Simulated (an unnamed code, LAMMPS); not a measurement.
# Glassy 45SiO2-29Al2O3-13K2O-13BaO (mol %) (131 atoms): cost and accuracy of settings, part 2 of 3

One fixed geometry of glassy 45SiO2-29Al2O3-13K2O-13BaO (mol %) (131 atoms) is solved on a ladder of settings. A setting counts as converged where the r.m.s. difference of forces stays under 1 % of the r.m.s. force.

unnamed code; Kohn-Sham DFT, PBE, PAW (set soft_2), plane waves.

The cell: 17 Si, 22 Al, 10 K, 5 Ba and 77 O. The quench rate of 50 K/ps is orders of magnitude faster than experiment. The network of bonds at the start is that of the classical potential that made the cell. Sampling is at Γ alone, for a cell whose shortest periodic width is 12 Å. No spin–orbit coupling is included.

So far. Step 4 (Support functions low): Forces differ from the reference by 1.0 meV/Å r.m.s., 0.072 % of their size, well within a tolerance of 1 %; the energy by -4.2 meV/atom. It took 2.2 min and 14 cycles; the reference's time can't be set against it, since the two runs asked for unlike analyses.

### 5. Functional LDA

LDA has no gradient correction and tends to overbind.

This step: Kohn-Sham DFT, LDA, PAW (set soft_2), plane waves (unnamed code).

File input.yaml:

```yaml
crystal:
  lattice:
    - [12.18463, 0.0, 0.0]
    - [0.0, 12.18463, 0.0]
    - [0.0, 0.0, 12.18463]
  atoms:
    [... the 131 atom lines of step 3 ...]
kpoints:
  mp_grid: { grid: [1, 1, 1] }
hamiltonian:
  xc: lda
scf:
  occupations: { method: fermi_dirac, width: 0.025 }
output:
  forces: true
  stress: true
  populations: true
  dos:
    method: { smearing: { sigma: 0.08 } }
    de: 0.1
    projected: { site_lists: { Al: [Al], Ba: [Ba], K: [K], O: [O], Si: [Si] } }
  eigenvalues: true
```

The run is started by

```
> dft run input.yaml --threads 8 --pin off --max-ram 15872MiB --backend cpu --events-out ev --progress --plain --runs-dir out
```

Numbers of over 12 decimals in the logs are rounded to 6 here.

Log:

```text
[...]
Crystal: 131 atoms, lattice volume = 1808.994 Å³
Basis set: ecut = 420 eV, 35513 PW (Γ)
Bands: 499, of which v1, the nominal top of the filled ones, is band 368 counted from 1 (367 counted from 0)
Symmetry: 1 space group operations
[...]
k-points: 1
[...]
SCF iter   1: F=—  HF=-108410.634778 eV  |F-HF|=—  |Δ(HF+E_count)|=         —  Δρ=1.33e-2  dr2=3.04e0  ethr=1.77e-3  ⟨swp⟩=6.0  Hψ=2218  notcnv=0  defer=111
[...]
SCF iter  10: F=—  HF=-108409.759805 eV  |F-HF|=—  |Δ(HF+E_count)|=   2.36e-7  Δρ=4.81e-6  dr2=3.89e-7  ethr=1.56e-10  ⟨swp⟩=2.0  Hψ=725  notcnv=0  defer=125
SCF iter  11: F=-108409.759805 eV  HF=-108409.759805 eV  |F-HF|=1.64e-8  |Δ(HF+E_count)|=   2.06e-8  Δρ=1.20e-6  dr2=3.94e-8  ethr=1.36e-11  ⟨swp⟩=20.0  Hψ=3648  notcnv=0
SCF 1 converged in 11 iterations: F = -108409.759805 eV  dr2 = 3.94e-8
[...]
SCF converged after 11 iterations
Free energy (F): -108409.759805 eV
[...]
Internal energy: -108409.759805 eV  (E = F + TS)
E sigma→0 (E₀):  -108409.759805 eV
Fermi energy:    6.352910 eV
[...]
Σ components = -108409.759805   (vs F -108409.759805, Δ=0.00e0)
--- Forces (eV/Å), atoms counted from 1 ---
  atom   1  Si     1.19845365     0.93148526     2.55529282
  atom   2  Si    -0.29236189    -0.34833284     2.29453642
  atom   3  Si     0.36776437     5.86582607     3.36154114
  atom   4  Si    -1.56244241     2.56619578     0.04813352
[...]
atom 131  O     -0.67293921    -0.23790493    -1.29017393
  max |Σ_I F_I| component: 1.45e-4 eV/Å
--- Stress (GPa, compression-positive) ---
        0.588170      -0.750139       0.779055
       -0.750139       1.811221      -1.728711
        0.779055      -1.728711      -1.593751
  P = ⅓ Tr σ = 0.2685 GPa (2.685 kbar)
--- Band table (eV) ---
[...]
--- Löwdin populations: 131 sites ---
  site symbol       q [e]
     0     Si      2.3584
     1     Si      2.3621
     2     Si      2.3039
[...]
130      O      6.8473
  spilling = 0.011316 (of n_electrons = 736.000000)
```

The job ended after 19 s (8 threads of Intel Xeon Platinum 8259CL at 2.50GHz (Skylake/Cascade Lake), shared host; peak memory 2.7 GiB).

Forces differ from the reference by 149 meV/Å r.m.s., 11 % of their size; the pressure by -7.2 GPa and the gap by -0.19 eV.

### 6. RPW86 exchange with PBE correlation+rVV10

The model changes to rPW86 exchange with PBE correlation+rVV10: the semilocal functional is swapped along with the treatment of dispersion, so the differences belong to both.

This step: Kohn-Sham DFT, rPW86 exchange with PBE correlation+rVV10, PAW (set soft_2), plane waves (unnamed code).

input.yaml, as its differences from that of step 5:

```diff
@@ -10,3 +10,4 @@
 hamiltonian:
-  xc: lda
+  xc: { exchange: rpw86, correlation: pbe }
+  dispersion: rvv10
 scf:
@@ -16,3 +17,3 @@
   stress: true
-  populations: true
+  populations: intrinsic
   dos:
```

Log:

```text
[...]
Crystal: 131 atoms, lattice volume = 1808.994 Å³
Basis set: ecut = 420 eV, 35513 PW (Γ), exchange–correlation on 192×192×192 points (8 copies of the dense FFT grid, shifted against one another)
Bands: 499, of which v1, the nominal top of the filled ones, is band 368 counted from 1 (367 counted from 0)
Symmetry: 1 space group operations
[...]
k-points: 1
[... 6 lines on functional and potentials left out ...]
rVV10 density: all electrons in the spheres
[...]
SCF iter   1: F=—  HF=-112807.104297 eV  |F-HF|=—  |Δ(HF+E_count)|=         —  Δρ=9.43e-3  dr2=9.31e-1  ethr=1.77e-3  ⟨swp⟩=6.0  Hψ=2205  notcnv=0  defer=110
[...]
SCF iter  10: F=—  HF=-112806.821972 eV  |F-HF|=—  |Δ(HF+E_count)|=   1.00e-7  Δρ=3.63e-6  dr2=2.32e-7  ethr=1.80e-10  ⟨swp⟩=2.0  Hψ=692  notcnv=0  defer=125
SCF iter  11: F=-112806.821972 eV  HF=-112806.821972 eV  |F-HF|=2.33e-8  |Δ(HF+E_count)|=  8.00e-10  Δρ=1.68e-6  dr2=5.35e-8  ethr=1.36e-11  ⟨swp⟩=22.0  Hψ=3520  notcnv=0
SCF 1 converged in 11 iterations: F = -112806.821972 eV  dr2 = 5.35e-8
[...]
SCF converged after 11 iterations
Free energy (F): -112806.821972 eV
[...]
Internal energy: -112806.821972 eV  (E = F + TS)
E sigma→0 (E₀):  -112806.821972 eV
Fermi energy:    6.598904 eV
[...]
Σ components = -112806.821972   (vs F -112806.821972, Δ=0.00e0)
--- Forces (eV/Å), atoms counted from 1 ---
  atom   1  Si     1.32132823     0.87345417     2.38427106
  atom   2  Si    -0.29487814    -0.38569661     2.35946565
  atom   3  Si     0.38166354     5.85784402     3.40841124
  atom   4  Si    -1.63760876     2.65529506     0.11018623
[...]
atom 131  O     -0.84509759    -0.55819403    -1.22503174
  max |Σ_I F_I| component: 1.98e-4 eV/Å
--- Stress (GPa, compression-positive) ---
        7.200580      -0.749051       0.782943
       -0.749054       8.604575      -1.702804
        0.782916      -1.702832       5.057304
  P = ⅓ Tr σ = 6.9542 GPa (69.542 kbar)
--- Band table (eV) ---
[...]
--- intrinsic populations: 131 sites ---
  site symbol       q [e]
     0     Si      2.3211
     1     Si      2.3299
     2     Si      2.2730
[...]
130      O      6.9640
  spilling = 0.000000 (of n_electrons = 736.000000)
```

The job ended after 35 s (8 threads; peak memory 3.4 GiB; 4.1 min of CPU time).

Keys that differ from the reference: hamiltonian.dispersion = "rvv10", hamiltonian.xc removed, hamiltonian.xc.correlation = "pbe" and hamiltonian.xc.exchange = "rpw86".

Forces differ from the reference by 50 meV/Å r.m.s., 3.6 % of their size; the pressure by -0.52 GPa and the gap by -0.35 eV.

### 7. Cutoff 350 eV

A lower cutoff means fewer plane waves; the question is what that does to the forces. It goes from 420 to 350 eV.

This step: Kohn-Sham DFT, PBE, PAW (set soft_2), plane waves (unnamed code).

input.yaml, the sections that differ from step 6:

```yaml
hamiltonian:
  xc: pbe
output:
  forces: true
  stress: true
  populations: true
  dos:
    method: { smearing: { sigma: 0.1 } }
    de: 0.1
    projected: { site_lists: { Al: [Al], Ba: [Ba], K: [K], O: [O], Si: [Si] } }
  eigenvalues: true
basis:
  ecutwfc: "350 eV"
# crystal, kpoints, scf: as in step 6
```

Log:

```text
Warning: basis.ecutwfc = 350 eV is below the records' recommended 420 eV, and the density's cutoff is lower with it unless basis.ecutrho_ratio is high enough to keep the records' density cutoff: compare with a run at a higher cutoff
[...]
Crystal: 131 atoms, lattice volume = 1808.994 Å³
Basis set: ecut = 350 eV, 26961 PW (Γ), exchange–correlation on 150×150×150 points (8 copies of the dense FFT grid, shifted against one another)
Bands: 499, of which v1, the nominal top of the filled ones, is band 368 counted from 1 (367 counted from 0)
Symmetry: 1 space group operations
[...]
k-points: 1
[...]
SCF iter   1: F=—  HF=-111597.975174 eV  |F-HF|=—  |Δ(HF+E_count)|=         —  Δρ=5.11e-3  dr2=2.19e-1  ethr=1.77e-3  ⟨swp⟩=6.0  Hψ=2205  notcnv=0  defer=107
[...]
SCF iter  10: F=—  HF=-111598.009802 eV  |F-HF|=—  |Δ(HF+E_count)|=   2.73e-7  Δρ=2.84e-6  dr2=1.58e-7  ethr=1.45e-10  ⟨swp⟩=2.0  Hψ=708  notcnv=0  defer=127
SCF iter  11: F=-111598.009802 eV  HF=-111598.009802 eV  |F-HF|=1.37e-8  |Δ(HF+E_count)|=   5.00e-8  Δρ=1.14e-6  dr2=2.35e-8  ethr=1.36e-11  ⟨swp⟩=21.0  Hψ=3437  notcnv=0
SCF 1 converged in 11 iterations: F = -111598.009802 eV  dr2 = 2.35e-8
[...]
SCF converged after 11 iterations
Free energy (F): -111598.009802 eV
[...]
Internal energy: -111598.009802 eV  (E = F + TS)
E sigma→0 (E₀):  -111598.009802 eV
Fermi energy:    6.846387 eV
[...]
Σ components = -111598.009802   (vs F -111598.009802, Δ=0.00e0)
--- Forces (eV/Å), atoms counted from 1 ---
  atom   1  Si     1.26229318     0.92906194     2.57980290
  atom   2  Si    -0.28788194    -0.29288058     2.35560128
  atom   3  Si     0.34853011     5.99499579     3.46021948
  atom   4  Si    -1.69580880     2.68839684     0.08724632
[...]
atom 131  O     -0.83666104    -0.51974656    -1.28494736
  max |Σ_I F_I| component: 3.49e-4 eV/Å
--- Stress (GPa, compression-positive) ---
        7.752435      -0.792292       0.777675
       -0.792291       8.988140      -1.688873
        0.777672      -1.688877       5.542265
  P = ⅓ Tr σ = 7.4276 GPa (74.276 kbar)
--- Band table (eV) ---
[...]
--- Löwdin populations: 131 sites ---
  site symbol       q [e]
     0     Si      2.3137
     1     Si      2.3150
     2     Si      2.2552
[...]
130      O      6.8793
  spilling = 0.010697 (of n_electrons = 736.000000)
```

Run time: 16 s. Hardware: 8 threads; peak memory 2.3 GiB.

The program notes that the cutoff lies under the one recommended for these potentials.

Forces differ from the reference by 8.4 meV/Å r.m.s., 0.60 % of their size, within a tolerance of 1 %; the energy by +51 meV/atom and the pressure by -0.051 GPa.

### 8. Support functions medium

With localised support functions most steps grow linearly with size, though the diagonalisation grows faster unless the density matrix is cut; this run measures error and cost at this size. Besides, the program derives a nominal cutoff of 464 eV for this run, against the reference's 420.

This step: Kohn-Sham DFT, PBE, PAW (set soft_2), localised support functions (medium) (unnamed code).

input.yaml, the sections that differ from step 7:

```yaml
scf:
  occupations: { method: fermi_dirac, width: 0.025 }
  eigensolver: { kind: { support_functions: { accuracy: medium } } }
  max_iter: 150
output:
  forces: true
  stress: true
  populations: true
  dos:
    method: { smearing: { sigma: 0.08 } }
    de: 0.1
    projected: { site_lists: { Al: [Al], Ba: [Ba], K: [K], O: [O], Si: [Si] } }
  eigenvalues: true
# crystal, kpoints, hamiltonian: as in step 7
# basis: removed
```

Log:

```text
[...]
Warning: basis.ecutwfc = 464 eV, auto-derived: no grid that the accuracy of the support functions lays serves the files at the lower one that their records recommend; a deck with other species or settings can derive another value
[...]
Crystal: 131 atoms, lattice volume = 1808.994 Å³
Basis set: ecut = 464 eV, 40843 PW (Γ), exchange–correlation on 180×180×180 points (8 copies of the dense FFT grid, shifted against one another)
Bands: 442, of which v1, the nominal top of the filled ones, is band 368 counted from 1 (367 counted from 0)
Symmetry: 1 space group operations
k-points: 1
[...]
SCF iter   1: F=—  HF=-111582.879129 eV  |F-HF|=—  |Δ(HF+E_count)|=         —  Δρ=9.71e-2  dr2=1.97e2  ethr=1.00e-1
[...]
SCF iter  16: F=—  HF=-111605.169752 eV  |F-HF|=—  |Δ(HF+E_count)|=   1.91e-3  Δρ=1.01e-5  dr2=2.02e-6  ethr=1.12e-9  κ⁻¹=1.3e-4(r=7)
SCF iter  17: F=-111605.173460 eV  HF=-111605.173461 eV  |F-HF|=4.40e-7  |Δ(HF+E_count)|=   3.71e-3  Δρ=6.34e-6  dr2=9.06e-7  ethr=2.74e-10
SCF 1 converged in 17 iterations: F = -111605.226617 eV  dr2 = 9.06e-7
[...]
SCF converged after 17 iterations
[...]
Free energy (F): -111605.226617 eV
[...]
Internal energy: -111605.226617 eV  (E = F + TS)
E sigma→0 (E₀):  -111605.226617 eV
Fermi energy:    6.849174 eV
[...]
Σ components = -111605.226617   (vs F -111605.226617, Δ=0.00e0)
--- Forces (eV/Å), atoms counted from 1 ---
  atom   1  Si     1.25759299     0.92509739     2.57279957
  atom   2  Si    -0.30360298    -0.29776440     2.35003343
  atom   3  Si     0.35986745     5.98851985     3.44954876
  atom   4  Si    -1.69041851     2.66969552     0.09064785
[...]
atom 131  O     -0.82991389    -0.51619832    -1.28330159
  max |Σ_I F_I| component: 4.34e-3 eV/Å
--- Stress (GPa, compression-positive) ---
        7.812386      -0.782788       0.780741
       -0.782787       9.045727      -1.690152
        0.780739      -1.690156       5.588223
  P = ⅓ Tr σ = 7.4821 GPa (74.821 kbar)
--- Band table (eV) ---
[...]
--- Löwdin populations: 131 sites ---
  site symbol       q [e]
     0     Si      2.3193
     1     Si      2.3205
     2     Si      2.2609
[...]
130      O      6.8737
  spilling = 0.010999 (of n_electrons = 736.000000)
[...]
```

Elapsed: 2.6 min, on 8 threads; peak memory 4.6 GiB.

Keys that differ from the reference: support_functions.accuracy = "medium" and scf.max_iter = 150.

Forces differ from the reference by 0.83 meV/Å r.m.s., 0.059 % of their size, well within a tolerance of 1 %; the energy by -4.2 meV/atom. It took 2.6 min and 17 cycles; the reference's time can't be set against it, since the two runs asked for unlike analyses.

### 9. Functional RPBE

This functional strengthens the gradient correction of exchange, which tends to weaken binding against PBE.

This step: Kohn-Sham DFT, RPBE, PAW (set soft_2), plane waves (unnamed code).

input.yaml, the sections that differ from step 8:

```yaml
hamiltonian:
  xc: rpbe
scf:
  occupations: { method: fermi_dirac, width: 0.025 }
output:
  forces: true
  stress: true
  populations: intrinsic
  dos:
    method: { smearing: { sigma: 0.15 } }
    de: 0.1
    projected: { site_lists: { Al: [Al], Ba: [Ba], K: [K], O: [O], Si: [Si] } }
  eigenvalues: true
# crystal, kpoints: as in step 8
```

Log:

```text
[...]
Crystal: 131 atoms, lattice volume = 1808.994 Å³
Basis set: ecut = 420 eV, 35513 PW (Γ), exchange–correlation on 180×180×180 points (8 copies of the dense FFT grid, shifted against one another)
Bands: 499, of which v1, the nominal top of the filled ones, is band 368 counted from 1 (367 counted from 0)
Symmetry: 1 space group operations
[...]
k-points: 1
[...]
SCF iter   1: F=—  HF=-111943.818402 eV  |F-HF|=—  |Δ(HF+E_count)|=         —  Δρ=4.64e-3  dr2=4.98e-1  ethr=1.77e-3  ⟨swp⟩=6.0  Hψ=2227  notcnv=0  defer=116
[...]
SCF iter   9: F=—  HF=-111943.761241 eV  |F-HF|=—  |Δ(HF+E_count)|=   2.94e-6  Δρ=8.18e-6  dr2=1.01e-6  ethr=3.33e-10  ⟨swp⟩=2.0  Hψ=723  notcnv=0  defer=127
SCF iter  10: F=-111943.761241 eV  HF=-111943.761241 eV  |F-HF|=6.14e-8  |Δ(HF+E_count)|=   1.04e-7  Δρ=2.18e-6  dr2=9.23e-8  ethr=1.36e-11  ⟨swp⟩=19.0  Hψ=3581  notcnv=0
SCF 1 converged in 10 iterations: F = -111943.761241 eV  dr2 = 9.23e-8
[...]
SCF converged after 10 iterations
Free energy (F): -111943.761241 eV
[...]
Internal energy: -111943.761241 eV  (E = F + TS)
E sigma→0 (E₀):  -111943.761241 eV
Fermi energy:    7.120699 eV
[...]
Σ components = -111943.761241   (vs F -111943.761241, Δ=0.00e0)
--- Forces (eV/Å), atoms counted from 1 ---
  atom   1  Si     1.27272118     0.92838274     2.60426365
  atom   2  Si    -0.31616844    -0.26318287     2.37208048
  atom   3  Si     0.35884392     6.06315435     3.49772645
  atom   4  Si    -1.73947459     2.71021618     0.09903904
[...]
atom 131  O     -0.89567166    -0.62271024    -1.29651669
  max |Σ_I F_I| component: 1.62e-4 eV/Å
--- Stress (GPa, compression-positive) ---
       11.139308      -0.797498       0.782314
       -0.797496      12.364063      -1.676432
        0.782310      -1.676439       8.889356
  P = ⅓ Tr σ = 10.7976 GPa (107.976 kbar)
--- Band table (eV) ---
[...]
--- intrinsic populations: 131 sites ---
  site symbol       q [e]
     0     Si      2.3189
     1     Si      2.3216
     2     Si      2.2594
[...]
130      O      6.9764
  spilling = -0.000000 (of n_electrons = 736.000000)
```

Wall time 20 s (8 threads); peak memory 2.9 GiB; 2.3 min of CPU time.

Forces differ from the reference by 58 meV/Å r.m.s., 4.1 % of their size; the pressure by +3.3 GPa and the gap by +0.17 eV.

### 10. Cutoff 200 eV

The basis is cut, and this run measures the price in accuracy. It goes from 420 to 200 eV.

This step: Kohn-Sham DFT, PBE, PAW (set soft_2), plane waves (unnamed code).

input.yaml, the sections that differ from step 9:

```yaml
hamiltonian:
  xc: pbe
output:
  forces: true
  stress: true
  populations: true
  dos:
    method: { smearing: { sigma: 0.1 } }
    de: 0.1
    projected: { site_lists: { Al: [Al], Ba: [Ba], K: [K], O: [O], Si: [Si] } }
  eigenvalues: true
basis:
  ecutwfc: "200 eV"
# crystal, kpoints, scf: as in step 9
```

Log:

```text
[...]
Crystal: 131 atoms, lattice volume = 1808.994 Å³
Basis set: ecut = 200 eV, 11633 PW (Γ), exchange–correlation on 120×120×120 points (8 copies of the dense FFT grid, shifted against one another)
Bands: 499, of which v1, the nominal top of the filled ones, is band 368 counted from 1 (367 counted from 0)
Symmetry: 1 space group operations
[...]
k-points: 1
[...]
SCF iter   1: F=—  HF=-111114.146444 eV  |F-HF|=—  |Δ(HF+E_count)|=         —  Δρ=1.27e-1  dr2=1.19e2  ethr=1.77e-3  ⟨swp⟩=7.0  Hψ=2221  notcnv=0  defer=93
[...]
SCF iter  12: F=-111075.040485 eV  HF=-111075.040485 eV  |F-HF|=3.48e-9  |Δ(HF+E_count)|=   1.04e-7  Δρ=1.04e-6  dr2=1.80e-8  ethr=1.36e-11  ⟨swp⟩=15.0  Hψ=3156  notcnv=0
SCF 1 converged in 12 iterations: F = -111075.040485 eV  dr2 = 1.80e-8
[...]
SCF converged after 12 iterations
Free energy (F): -111075.040485 eV
[...]
Internal energy: -111075.040485 eV  (E = F + TS)
E sigma→0 (E₀):  -111075.040485 eV
Fermi energy:    6.846696 eV
[...]
--- Forces (eV/Å), atoms counted from 1 ---
  atom   1  Si     1.07075444     0.63508484     2.03911757
  atom   2  Si    -1.06348593    -0.48258647     2.10914195
  atom   3  Si     0.81768793     5.36474972     2.99067670
  atom   4  Si    -1.11200911     2.08988788     0.31472045
  atom   5  Si    -3.17941274     1.72608938    -1.70390612
  atom   6  Si    -0.09492694    -0.29368837    -1.49990091
  atom   7  Si    -1.31873554    -0.21490492     0.10378269
  atom   8  Si     1.45257412     3.33168700     0.91190704
  atom   9  Si    -1.67638398    -1.45478356    -0.14886698
  atom  10  Si     1.61204643    -3.53049403     1.00858504
  atom  11  Si    -0.09378220    -1.96812995     0.83501850
  atom  12  Si     2.32490757    -1.18811900    -1.43572048
  atom  13  Si    -3.23029346     0.35566739     0.12692606
  atom  14  Si    -1.79369021     0.85011464     0.99172361
[...]
atom 130  O     -1.66280990    -0.01491666     0.33796207
  atom 131  O     -1.11497660    -0.82174857    -1.20857265
  max |Σ_I F_I| component: 2.78e-3 eV/Å
--- Stress (GPa, compression-positive) ---
       11.800867      -0.343970       0.219729
       -0.343966      13.153472      -1.450342
        0.219724      -1.450348      10.016125
  P = ⅓ Tr σ = 11.6568 GPa (116.568 kbar)
--- Band table (eV) ---
[...]
--- Löwdin populations: 131 sites ---
  site symbol       q [e]
     0     Si      2.2426
     1     Si      2.2480
     2     Si      2.1822
[...]
130      O      6.9360
  spilling = 0.008787 (of n_electrons = 736.000000)
```

Elapsed: 8.6 s, on 8 threads; peak memory 1.3 GiB.

Forces differ from the reference by 401 meV/Å r.m.s., 28 % of their size, far over a tolerance of 1 %; the energy by +4043 meV/atom, the pressure by +4.2 GPa and the gap by -0.21 eV. The setting is coarser than the default on purpose.

[end of part 2 of 3]

[Logs are printed without paths, hosts, clocks, repeated set-up lines and the standing remarks that a program may print on its own settings, such as how far it seeks lower states.]

[Hosts, paths, dates, database ids (printed as entryN), source tags and the programs' standing remarks are cut or masked in the printed files.]
